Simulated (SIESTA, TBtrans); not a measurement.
# Transport through 3 layers of MgO(001) between ordered FeCo, Co at both faces (100) leads (relaxed at zero bias, lead layers held)

Aim: how much does the transmission of 3 layers of MgO(001) between ordered FeCo, Co at both faces (100) leads (relaxed at zero bias, lead layers held) hang on the level of theory, and what does each level cost? The current runs along the third cell vector; the first and last atoms are layers of the leads.

Main program and level: SIESTA 5.4.2 and TBtrans 5.4.2; PBE, numerical atomic orbitals (DZP), PseudoDojo norm-conserving files converted to PSML; other levels are named step by step, in the first sound run; inputs show where later runs differ.

Report form: the programs' logs are mostly left out.

### Step 1. Set-up

The cell holds 23 atoms: 8 Fe, 9 Co, 3 O and 3 Mg. Its edges and angles: a = 2.857 Å, b = 2.857 Å, c = 31.216 Å, α = 90.0°, β = 90.0°, γ = 90.0°. Regions: left electrode layer, 6 atoms (3 Fe and 3 Co); scattering region, 11 atoms (2 Fe, 3 Co, 3 O and 3 Mg); right electrode layer, 6 atoms (3 Fe and 3 Co). The structure's axis is c.

### Step 2. Relaxation with the leads held

Contact distances set the coupling to the leads, so they are relaxed before any transport step; the lead layers are held so that they stay copies of the electrode cell.

The input, RELAX.fdf:

```
SystemLabel RELAX
NumberOfAtoms 23
NumberOfSpecies 4
%block ChemicalSpeciesLabel
  1 26 Fe
  2 27 Co
  3 8 O
  4 12 Mg
%endblock ChemicalSpeciesLabel
LatticeConstant 1.0 Ang
%block LatticeVectors
  2.857000 0.000000 0.000000
  0.000000 2.857000 0.000000
  0.000000 0.000000 31.216000
%endblock LatticeVectors
AtomicCoordinatesFormat Ang
%block AtomicCoordinatesAndAtomicSpecies
  0.000000 0.000000 0.714250 1
  1.428500 1.428500 2.142750 2
  0.000000 0.000000 3.571250 1
  1.428500 1.428500 4.999750 2
  0.000000 0.000000 6.428250 1
  1.428500 1.428500 7.856750 2
  0.000000 0.000000 9.285250 1
  1.428500 1.428500 10.713750 2
  1.428500 1.428500 12.713750 3
  0.000000 0.000000 12.713750 4
  0.000000 0.000000 14.893750 3
  1.428500 1.428500 14.893750 4
  1.428500 1.428500 17.073750 3
  0.000000 0.000000 17.073750 4
  1.428500 1.428500 19.073750 2
  0.000000 0.000000 20.502250 1
  1.428500 1.428500 21.930750 2
  0.000000 0.000000 23.359250 1
  1.428500 1.428500 24.787750 2
  0.000000 0.000000 26.216250 1
  1.428500 1.428500 27.644750 2
  0.000000 0.000000 29.073250 1
  1.428500 1.428500 30.501750 2
%endblock AtomicCoordinatesAndAtomicSpecies
%block DM.InitSpin
  1 2.60
  2 1.80
  3 2.60
  4 1.80
  5 2.60
  6 1.80
  7 2.60
  8 1.80
  15 1.80
  16 2.60
  17 1.80
  18 2.60
  19 1.80
  20 2.60
  21 1.80
  22 2.60
  23 1.80
%endblock DM.InitSpin
XC.Functional GGA
XC.Authors PBE
PAO.BasisSize DZP
PAO.EnergyShift 0.01 Ry
PAO.SplitNorm 0.15
Mesh.Cutoff 200 Ry
ElectronicTemperature 1200 K
Spin polarized
MaxSCFIterations 100
SCF.MustConverge false
SCF.DM.Tolerance 0.001
SCF.H.Tolerance 0.01 eV
SCF.Mixer.Method Pulay
SCF.Mixer.Weight 0.1
SCF.Mixer.History 8
WriteMullikenPop 1
%block kgrid.MonkhorstPack
  4 0 0 0.0
  0 4 0 0.0
  0 0 1 0.0
%endblock kgrid.MonkhorstPack
Diag.ParallelOverK true
MD.TypeOfRun Broyden
MD.Steps 14
MD.MaxForceTol 0.1 eV/Ang
MD.MaxDispl 0.15 Ang
Geometry.Must.Converge false
WriteForces true
WriteMDXmol true
%block Geometry.Constraints
  atom [1 -- 6]
  atom [18 -- 23]
%endblock Geometry.Constraints
```

Started as:

```
$ OMP_NUM_THREADS=1 mpirun -n 4 siesta RELAX.fdf > relax.out
```

Elapsed: 7.1 min, on 4 MPI ranks of Arm Neoverse V2, shared host; peak memory 1.1 GiB.

Step by step:

```tsv
step	energy less that of the first step (eV)
1	0.0000
2	-0.2216
3	-0.3229
4	-0.3469
5	-0.3496
6	-0.3554
7	-0.3616
```

The atoms that moved most (Å):

```tsv
atom	dx	dy	dz	length
Co15	0.000	0.000	0.164	0.164
Co8	0.000	0.000	-0.133	0.133
Mg14	0.000	0.000	0.056	0.056
Co17	0.000	0.000	0.050	0.050
O9	0.000	0.000	0.031	0.031
Mg12	0.000	0.000	0.019	0.019
Mg10	0.000	0.000	-0.015	0.015
Fe7	0.000	0.000	0.012	0.012
```

The relaxed structure:

```xyz
23
Lattice="2.8570 0.0000 0.0000 0.0000 2.8570 0.0000 0.0000 0.0000 31.2160" Properties=species:S:1:pos:R:3 pbc="T T T"
Fe    0.0000    0.0000    0.7143
Co    1.4285    1.4285    2.1428
Fe    0.0000    0.0000    3.5713
Co    1.4285    1.4285    4.9998
Fe    0.0000    0.0000    6.4283
Co    1.4285    1.4285    7.8568
Fe    0.0000    0.0000    9.2974
Co    1.4285    1.4285   10.5808
O     1.4285    1.4285   12.7447
Mg    0.0000    0.0000   12.6992
O     0.0000    0.0000   14.9018
Mg    1.4285    1.4285   14.9130
O     1.4285    1.4285   17.0639
Mg    0.0000    0.0000   17.1299
Co    1.4285    1.4285   19.2373
Fe    0.0000    0.0000   20.5043
Co    1.4285    1.4285   21.9803
Fe    0.0000    0.0000   23.3593
Co    1.4285    1.4285   24.7878
Fe    0.0000    0.0000   26.2163
Co    1.4285    1.4285   27.6448
Fe    0.0000    0.0000   29.0733
Co    1.4285    1.4285   30.5018
```

This step gave:

```
free energy                            : -70949.8327 eV
Fermi energy                           : -4.078 eV
orbitals                               : 389
largest force component on a free atom : 0.08632 eV/Å
geometry steps                         : 8
```

Mulliken moment by atom:

```tsv
atom	Mulliken moment (μB)
Fe1	2.98
Co2	1.78
Fe3	2.97
Co4	1.76
Fe5	2.95
Co6	1.71
Fe7	2.85
Co8	1.69
O9	0.02
Mg10	-0.05
O11	0.00
Mg12	0.01
O13	0.02
Mg14	-0.05
Co15	1.69
Fe16	2.85
Co17	1.71
Fe18	2.93
Co19	1.75
Fe20	2.97
Co21	1.78
Fe22	2.97
Co23	1.78
```

The path lists 7 of the run's 8 geometries; the energy of the last one is missing from the table. From the first geometry to the last the energy changes by -0.364 eV.

### Step 3. The electrode

This step: PBE, numerical atomic orbitals (DZP), PseudoDojo norm-conserving files converted to PSML; periodic bulk run (SIESTA 5.4.2).

System of this step: principal layer of the lead. The cell holds 6 atoms: 3 Fe and 3 Co. Cell: a = 2.857 Å, b = 2.857 Å, c = 8.571 Å, α = 90.0°, β = 90.0°, γ = 90.0°. The structure's axis is c.

First the electrode alone: a periodic run of one principal layer, saved for the self-energies. Its Fermi level is the reference for all that follows.

The input, ELEC.fdf:

```
SystemLabel ELEC
NumberOfAtoms 6
NumberOfSpecies 4
%block ChemicalSpeciesLabel
  1 26 Fe
  2 27 Co
  3 8 O
  4 12 Mg
%endblock ChemicalSpeciesLabel
LatticeConstant 1.0 Ang
%block LatticeVectors
  2.857000 0.000000 0.000000
  0.000000 2.857000 0.000000
  0.000000 0.000000 8.571000
%endblock LatticeVectors
AtomicCoordinatesFormat Ang
%block AtomicCoordinatesAndAtomicSpecies
  0.000000 0.000000 0.714250 1
  1.428500 1.428500 2.142750 2
  0.000000 0.000000 3.571250 1
  1.428500 1.428500 4.999750 2
  0.000000 0.000000 6.428250 1
  1.428500 1.428500 7.856750 2
%endblock AtomicCoordinatesAndAtomicSpecies
%block DM.InitSpin
  1 2.60
  2 1.80
  3 2.60
  4 1.80
  5 2.60
  6 1.80
%endblock DM.InitSpin
XC.Functional GGA
XC.Authors PBE
PAO.BasisSize DZP
PAO.EnergyShift 0.01 Ry
PAO.SplitNorm 0.15
Mesh.Cutoff 300 Ry
ElectronicTemperature 300 K
Spin polarized
MaxSCFIterations 200
SCF.MustConverge true
SCF.DM.Tolerance 0.0001
SCF.H.Tolerance 0.001 eV
SCF.Mixer.Method Pulay
SCF.Mixer.Weight 0.05
SCF.Mixer.History 10
WriteMullikenPop 1
%block kgrid.MonkhorstPack
  10 0 0 0.0
  0 10 0 0.0
  0 0 12 0.0
%endblock kgrid.MonkhorstPack
Diag.ParallelOverK true
TS.HS.Save true
TS.DE.Save true
```

Started as:

```
$ OMP_NUM_THREADS=1 mpirun -n 4 siesta ELEC.fdf > periodic.lead.out
```

It took 56 s on 4 MPI ranks; peak memory 0.82 GiB.

Numbers from this step:

* free energy: -22719.1618 eV
* Fermi energy: -3.780 eV
* orbitals: 114
* largest coupling past the next principal layer: 0 eV

Mulliken moment by atom:

```tsv
atom	Mulliken moment (μB)
Fe1	2.92
Co2	1.74
Fe3	2.92
Co4	1.74
Fe5	2.92
Co6	1.74
```

SIESTA lists orbital radii in bohr. The longest on the lead's atoms, 6.58 bohr, is 3.48 Å, so two such orbitals overlap up to 6.96 Å; the nearest atoms of layers two apart are 10.20 Å apart. The projectors of the pseudopotentials let the Hamiltonian reach a little farther than the overlap.

A principal layer may touch only the next one. The stored Hamiltonian has no element past the next layer.

### Step 4. The junction at zero bias, case PBE, DZP, periodic

This step: PBE, numerical atomic orbitals (DZP), PseudoDojo norm-conserving files converted to PSML; periodic run of the junction (SIESTA 5.4.2).

System of this step: 3 layers of MgO(001) between ordered FeCo, Co at both faces (100) leads as built, then relaxed. The cell holds 23 atoms: 8 Fe, 9 Co, 3 O and 3 Mg. Its edges and angles: a = 2.857 Å, b = 2.857 Å, c = 31.216 Å, α = 90.0°, β = 90.0°, γ = 90.0°. Regions: left electrode layer, 6 atoms (3 Fe and 3 Co); scattering region, 11 atoms (2 Fe, 3 Co, 3 O and 3 Mg); right electrode layer, 6 atoms (3 Fe and 3 Co). The structure's axis is c.

The junction runs as a periodic cell, and its Hamiltonian is saved for the transmission.

The input, DEV.fdf:

```
SystemLabel DEV
NumberOfAtoms 23
NumberOfSpecies 4
%block ChemicalSpeciesLabel
  1 26 Fe
  2 27 Co
  3 8 O
  4 12 Mg
%endblock ChemicalSpeciesLabel
LatticeConstant 1.0 Ang
%block LatticeVectors
  2.857000 0.000000 0.000000
  0.000000 2.857000 0.000000
  0.000000 0.000000 31.216000
%endblock LatticeVectors
AtomicCoordinatesFormat Ang
%block AtomicCoordinatesAndAtomicSpecies
  0.000000 0.000000 0.714250 1
  1.428500 1.428500 2.142750 2
  0.000000 0.000000 3.571250 1
  1.428500 1.428500 4.999750 2
  0.000000 0.000000 6.428250 1
  1.428500 1.428500 7.856750 2
  0.000000 -0.000000 9.297407 1
  1.428500 1.428500 10.580818 2
  1.428500 1.428500 12.744744 3
  -0.000000 -0.000000 12.699202 4
  -0.000000 -0.000000 14.901803 3
  1.428500 1.428500 14.912992 4
  1.428500 1.428500 17.063910 3
  -0.000000 0.000000 17.129902 4
  1.428500 1.428500 19.237292 2
  -0.000000 -0.000000 20.504308 1
  1.428500 1.428500 21.980265 2
  0.000000 0.000000 23.359250 1
  1.428500 1.428500 24.787750 2
  0.000000 0.000000 26.216250 1
  1.428500 1.428500 27.644750 2
  0.000000 0.000000 29.073250 1
  1.428500 1.428500 30.501750 2
%endblock AtomicCoordinatesAndAtomicSpecies
%block DM.InitSpin
  1 2.60
  2 1.80
  3 2.60
  4 1.80
  5 2.60
  6 1.80
  7 2.60
  8 1.80
  15 1.80
  16 2.60
  17 1.80
  18 2.60
  19 1.80
  20 2.60
  21 1.80
  22 2.60
  23 1.80
%endblock DM.InitSpin
XC.Functional GGA
XC.Authors PBE
PAO.BasisSize DZP
PAO.EnergyShift 0.01 Ry
PAO.SplitNorm 0.15
Mesh.Cutoff 300 Ry
ElectronicTemperature 300 K
Spin polarized
MaxSCFIterations 200
SCF.MustConverge true
SCF.DM.Tolerance 0.0001
SCF.H.Tolerance 0.001 eV
SCF.Mixer.Method Pulay
SCF.Mixer.Weight 0.05
SCF.Mixer.History 10
WriteMullikenPop 1
%block kgrid.MonkhorstPack
  10 0 0 0.0
  0 10 0 0.0
  0 0 2 0.0
%endblock kgrid.MonkhorstPack
%block TS.Elecs
  Left
  Right
%endblock TS.Elecs
%block TS.Elec.Left
  HS ELEC.TSHS
  DM-init bulk
  chemical-potential Left
  semi-inf-direction -A3
  electrode-position 1
  bulk true
  Eta 0.0001 eV
  Out-of-core true
  tbt.Out-of-core false
%endblock TS.Elec.Left
%block TS.Elec.Right
  HS ELEC.TSHS
  DM-init bulk
  chemical-potential Right
  semi-inf-direction +A3
  electrode-position end -1
  bulk true
  Eta 0.0001 eV
  Out-of-core true
  tbt.Out-of-core false
%endblock TS.Elec.Right
%block TS.ChemPots
  Left
  Right
%endblock TS.ChemPots
%block TS.ChemPot.Left
  mu V/2
  contour.eq
    begin
      C-Left
      T-Left
    end
%endblock TS.ChemPot.Left
%block TS.Contour.C-Left
  part circle
  from -120.0 eV + V/2 to -10 kT + V/2
  points 40
  method g-legendre
%endblock TS.Contour.C-Left
%block TS.Contour.T-Left
  part tail
  from prev to inf
  points 10
  method g-fermi
%endblock TS.Contour.T-Left
%block TS.ChemPot.Right
  mu -V/2
  contour.eq
    begin
      C-Right
      T-Right
    end
%endblock TS.ChemPot.Right
%block TS.Contour.C-Right
  part circle
  from -120.0 eV - V/2 to -10 kT - V/2
  points 40
  method g-legendre
%endblock TS.Contour.C-Right
%block TS.Contour.T-Right
  part tail
  from prev to inf
  points 10
  method g-fermi
%endblock TS.Contour.T-Right
TS.Elecs.Neglect.Principal true
TS.Contours.Eq.Pole 2.5 eV
%block TS.Contours.nEq
  neq
%endblock TS.Contours.nEq
%block TS.Contour.nEq.neq
  part line
  from -|V|/2 - 5 kT to |V|/2 + 5 kT
  delta 0.02 eV
  method mid-rule
%endblock TS.Contour.nEq.neq
Diag.ParallelOverK true
SaveElectrostaticPotential true
DM.UseSaveDM true
SolutionMethod diagon
TS.HS.Save true
```

Started as:

```
$ OMP_NUM_THREADS=1 mpirun -n 4 siesta DEV.fdf > periodic.scf0.out
```

Run time: 6.6 min. Hardware: 4 MPI ranks; peak memory 1.2 GiB.

Numbers from this step:

```
free energy  : -70950.1353 eV
Fermi energy : -3.941 eV
orbitals     : 389
```

Mulliken moment by atom:

```tsv
atom	Mulliken moment (μB)
Fe1	2.92
Co2	1.73
Fe3	2.91
Co4	1.72
Fe5	2.91
Co6	1.66
Fe7	2.81
Co8	1.66
O9	0.02
Mg10	-0.06
O11	0.00
Mg12	0.01
O13	0.03
Mg14	-0.06
Co15	1.67
Fe16	2.82
Co17	1.67
Fe18	2.89
Co19	1.72
Fe20	2.91
Co21	1.73
Fe22	2.92
Co23	1.73
```

This run is periodic; the leads' self-energies come in only at the next step.

### Step 5. T(E) at 0 V, case PBE, DZP, periodic

This step: PBE, numerical atomic orbitals (DZP), PseudoDojo norm-conserving files converted to PSML; Hamiltonian of the periodic cell between leads' self-energies (TBtrans 5.4.2).

With the Hamiltonian fixed, the transmission follows on an energy grid along the real axis; no further self-consistency is needed.

The input, TBT.fdf:

```
TS.Voltage 0 eV
TBT.HS DEV.TSHS
%block TBT.k
  18 0 0 0.0
  0 18 0 0.0
  0 0 1 0.0
%endblock TBT.k
%block TBT.Contour.line
  from -1.02 eV to 1.02 eV
  delta 0.04 eV
  method mid-rule
%endblock TBT.Contour.line
TBT.T.Bulk true
TBT.DOS.Gf true
TBT.T.Eig 0
TBT.Elecs.Eta 0.0001 eV
%include DEV.fdf
```

Started as:

```
$ OMP_NUM_THREADS=1 mpirun -n 4 tbtrans TBT.fdf > periodic.tbt0.out
```

Wall time 8.3 min (4 MPI ranks); peak memory 0.29 GiB.

This step gave:

```
transmission of spin up   : 0.01001
transmission of spin down : 3.65e-6
open channels, spin up    : 1.157
open channels, spin down  : 0.7736
conductance               : 0.005006 G₀
conductance per area      : 4.75e12 S/m²
thermopower               : -5.673 μV/K
```

Each spin. Table of transmission by energy, zero at the Fermi level:

```tsv
energy (eV)	up	down
-1.000	0.00632	0.00215
-0.920	0.00258	0.00939
-0.880	0.00484	4.4e-4
-0.800	0.00416	0.00518
-0.760	0.00634	0.00263
-0.720	0.00451	9.6e-4
-0.640	0.00488	0.00190
-0.600	0.00531	7.1e-4
-0.520	0.00576	8.4e-4
-0.440	0.00642	5.1e-4
-0.360	0.00711	3.9e-4
-0.320	0.00747	8.7e-5
-0.240	0.00813	2.7e-6
-0.160	0.00871	9.0e-7
-0.120	0.00905	9.9e-7
-0.040	0.00969	3.6e-6
0.000	0.0100	3.6e-6
0.040	0.0103	4.9e-6
0.120	0.0109	9.4e-6
0.160	0.0112	1.1e-5
0.240	0.0117	1.7e-5
0.320	0.0122	2.3e-5
0.360	0.0124	2.8e-5
0.440	0.0128	3.9e-5
0.520	0.0131	1.1e-4
0.600	0.0134	1.1e-4
0.640	0.0135	1.8e-4
0.720	0.0137	1.4e-4
0.800	0.0138	2.9e-4
0.880	0.0139	2.2e-4
0.920	0.0140	2.0e-4
1.000	0.0140	6.0e-4
```

At the mean Fermi level; k in fractions of b1, b2. Transmission by k, spin up, the first 40 of 164 rows:

```tsv
k1	k2	weight	t
-0.4444	0	0.006173	7.00e-4
-0.3889	0	0.006173	7.47e-4
-0.3333	0	0.006173	5.91e-4
-0.2778	0	0.006173	1.33e-5
-0.2222	0	0.006173	0.003882
-0.1667	0	0.006173	0.02605
-0.1111	0	0.006173	0.09365
-0.05556	0	0.006173	0.2122
0	0	0.003086	0.2819
0.5	0	0.003086	1.89e-10
-0.4444	0.05556	0.006173	4.74e-4
-0.3889	0.05556	0.006173	2.44e-4
-0.3333	0.05556	0.006173	3.28e-4
-0.2778	0.05556	0.006173	1.61e-5
-0.2222	0.05556	0.006173	0.002861
-0.1667	0.05556	0.006173	0.01908
-0.1111	0.05556	0.006173	0.06909
-0.05556	0.05556	0.006173	0.1585
0	0.05556	0.006173	0.2122
0.05556	0.05556	0.006173	0.1585
0.1111	0.05556	0.006173	0.06909
0.1667	0.05556	0.006173	0.01908
0.2222	0.05556	0.006173	0.002861
0.2778	0.05556	0.006173	1.61e-5
0.3333	0.05556	0.006173	3.28e-4
0.3889	0.05556	0.006173	2.44e-4
0.4444	0.05556	0.006173	4.74e-4
0.5	0.05556	0.006173	0.003064
-0.4444	0.1111	0.006173	1.37e-4
-0.3889	0.1111	0.006173	1.39e-4
-0.3333	0.1111	0.006173	1.52e-4
-0.2778	0.1111	0.006173	7.72e-5
-0.2222	0.1111	0.006173	0.001105
-0.1667	0.1111	0.006173	0.008003
-0.1111	0.1111	0.006173	0.02948
-0.05556	0.1111	0.006173	0.06909
0	0.1111	0.006173	0.09365
0.05556	0.1111	0.006173	0.06909
0.1111	0.1111	0.006173	0.02948
0.1667	0.1111	0.006173	0.008003
```

Mulliken DOS an atom, spin up over height of the atomic layer and energy from the Fermi level.

Values in states/eV, 22 rows by 8 columns, each cell a mean:
```
0.46 0.12 0.02 0.01 0.02 0.13 0.12 0.12
0.49 0.13 0.03 0.01 0.02 0.13 0.11 0.12
0.40 0.13 0.02 0.01 0.02 0.14 0.12 0.13
0.34 0.12 0.02 0.01 0.02 0.14 0.12 0.13
0.30 0.13 0.02 0.01 0.02 0.16 0.14 0.15
0.31 0.13 0.02 0.01 0.02 0.16 0.14 0.14
0.31 0.12 0.02 0.00 0.02 0.16 0.14 0.16
0.31 0.12 0.02 0.00 0.02 0.15 0.13 0.15
0.32 0.12 0.02 0.00 0.02 0.15 0.12 0.15
0.34 0.13 0.02 0.00 0.02 0.16 0.12 0.15
0.38 0.15 0.02 0.00 0.02 0.16 0.12 0.15
0.38 0.15 0.02 0.00 0.02 0.17 0.13 0.15
0.37 0.15 0.02 0.00 0.02 0.17 0.13 0.15
0.39 0.16 0.02 0.00 0.02 0.18 0.14 0.15
0.41 0.17 0.02 0.00 0.02 0.19 0.14 0.16
0.42 0.18 0.02 0.00 0.02 0.20 0.16 0.17
0.44 0.21 0.02 0.00 0.02 0.21 0.17 0.17
0.48 0.26 0.02 0.00 0.02 0.24 0.19 0.17
0.53 0.38 0.02 0.00 0.02 0.53 0.43 0.30
0.98 1.04 0.03 0.01 0.03 0.72 0.51 0.28
1.39 1.49 0.05 0.01 0.05 1.10 0.72 0.37
1.89 2.45 0.07 0.01 0.05 1.51 0.89 0.58
```
Columns: height of the atomic layer (Å) from 9.30 to 22.0 (not evenly spaced); rows upwards: energy from the Fermi level (eV) from -1 to 1.

At the mean Fermi level; k in fractions of b1, b2. Transmission by k, spin down, the first 40 of 164 rows:

```tsv
k1	k2	weight	t
-0.4444	0	0.006173	1.06e-6
-0.3889	0	0.006173	1.45e-5
-0.3333	0	0.006173	2.80e-5
-0.2778	0	0.006173	1.91e-11
-0.2222	0	0.006173	5.49e-11
-0.1667	0	0.006173	6.55e-7
-0.1111	0	0.006173	1.24e-4
-0.05556	0	0.006173	2.24e-5
0	0	0.003086	2.34e-8
0.5	0	0.003086	5.45e-7
-0.4444	0.05556	0.006173	3.88e-6
-0.3889	0.05556	0.006173	1.14e-5
-0.3333	0.05556	0.006173	7.45e-6
-0.2778	0.05556	0.006173	4.75e-12
-0.2222	0.05556	0.006173	7.83e-12
-0.1667	0.05556	0.006173	1.97e-7
-0.1111	0.05556	0.006173	1.04e-5
-0.05556	0.05556	0.006173	9.88e-7
0	0.05556	0.006173	2.24e-5
0.05556	0.05556	0.006173	9.88e-7
0.1111	0.05556	0.006173	1.04e-5
0.1667	0.05556	0.006173	1.97e-7
0.2222	0.05556	0.006173	7.83e-12
0.2778	0.05556	0.006173	4.75e-12
0.3333	0.05556	0.006173	7.45e-6
0.3889	0.05556	0.006173	1.14e-5
0.4444	0.05556	0.006173	3.88e-6
0.5	0.05556	0.006173	3.45e-7
-0.4444	0.1111	0.006173	5.32e-6
-0.3889	0.1111	0.006173	8.08e-6
-0.3333	0.1111	0.006173	7.72e-7
-0.2778	0.1111	0.006173	2.01e-12
-0.2222	0.1111	0.006173	2.38e-12
-0.1667	0.1111	0.006173	6.71e-8
-0.1111	0.1111	0.006173	9.05e-7
-0.05556	0.1111	0.006173	1.04e-5
0	0.1111	0.006173	1.24e-4
0.05556	0.1111	0.006173	1.04e-5
0.1111	0.1111	0.006173	9.05e-7
0.1667	0.1111	0.006173	6.71e-8
```

Mulliken DOS an atom, spin down over height of the atomic layer and energy from the Fermi level.

log10 of the mean of each cell in states/eV. Values, 12 rows by 8 columns:
```
 0.3 -0.2 -2.2 -2.7 -2.2 -0.2  0.1  0.1
 0.2 -0.2 -2.2 -2.7 -2.3 -0.3  0.0  0.2
 0.3 -0.1 -2.3 -2.9 -2.2 -0.3  0.0  0.2
-0.2 -0.5 -2.5 -3.1 -2.4 -0.5 -0.3 -0.1
-0.5 -0.7 -2.8 -3.5 -2.8 -0.7 -0.6 -0.4
-0.9 -0.9 -3.2 -3.8 -3.4 -1.0 -1.1 -0.7
-1.3 -0.5 -2.0 -3.0 -3.6 -1.3 -1.6 -1.0
-1.8 -1.3 -3.3 -3.8 -3.4 -1.5 -1.9 -1.3
 0.4  0.8 -1.1 -2.4 -1.8  0.0 -0.9 -0.5
 0.4  1.5 -0.4 -1.5 -1.9  0.0 -0.6 -0.4
-0.7 -0.2 -1.8 -3.0 -2.0 -0.3 -0.7 -0.5
-0.5 -0.4 -1.8 -3.0 -1.7 -0.3 -0.5 -0.4
```
Columns: height of the atomic layer (Å) from 9.30 to 22.0 (not evenly spaced); rows upwards: energy from the Fermi level (eV) from -1 to 1.

Each spin. Open channels of the lead against energy, zero at the Fermi level:

```tsv
energy (eV)	up	down
-1.000	1.20	0.986
-0.920	0.987	0.863
-0.880	0.947	0.838
-0.800	0.928	0.875
-0.720	0.941	0.567
-0.640	0.966	0.283
-0.600	0.978	0.210
-0.520	0.978	0.173
-0.440	1.00	0.160
-0.360	1.07	0.213
-0.320	1.09	0.194
-0.240	1.11	0.299
-0.160	1.10	0.373
-0.120	1.14	0.447
-0.040	1.13	0.595
0.000	1.16	0.774
0.040	1.16	0.866
0.120	1.17	1.34
0.160	1.14	1.79
0.240	1.19	2.01
0.320	1.17	2.26
0.360	1.19	2.34
0.440	1.24	2.45
0.520	1.22	2.43
0.600	1.23	2.44
0.640	1.24	2.31
0.720	1.23	2.22
0.800	1.23	2.32
0.880	1.21	2.00
0.920	1.21	1.78
1.000	1.23	1.66
```

The conductance is 0.00501 G0. The thermopower is negative, since T(E) rises through the Fermi level. By hand: With G0 = 2e²/h = 77.48 µS, G = 0.00501 × 77.48 µS = 0.388 µS, a resistance of 2.58 MΩ a cell. Mott's formula S = −(π²k²T/3e) d ln T/dE has the factor 7.33 µV/K × eV at 300 K; T(−0.05 eV) = 0.009623 and T(+0.05 eV) = 0.01040 give a slope of 0.777 per eV and S ≈ -5.70 µV/K, against -5.67 from the full integral. Per area that is a resistance of 0.210 Ω µm². The largest transmission for spin up lies at normal incidence, 0.28. The largest transmission for spin down lies at k = (-0.11, 0.00), 1.2e-4.

(Continued in part 2 of 2.)

[Logs are printed without paths, hosts, clocks, repeated set-up lines and the standing remarks that a program may print on its own settings, such as how far it seeks lower states.]

[Hosts, paths, dates, database ids (printed as entryN), source tags and the programs' standing remarks are cut or masked in the printed files.]
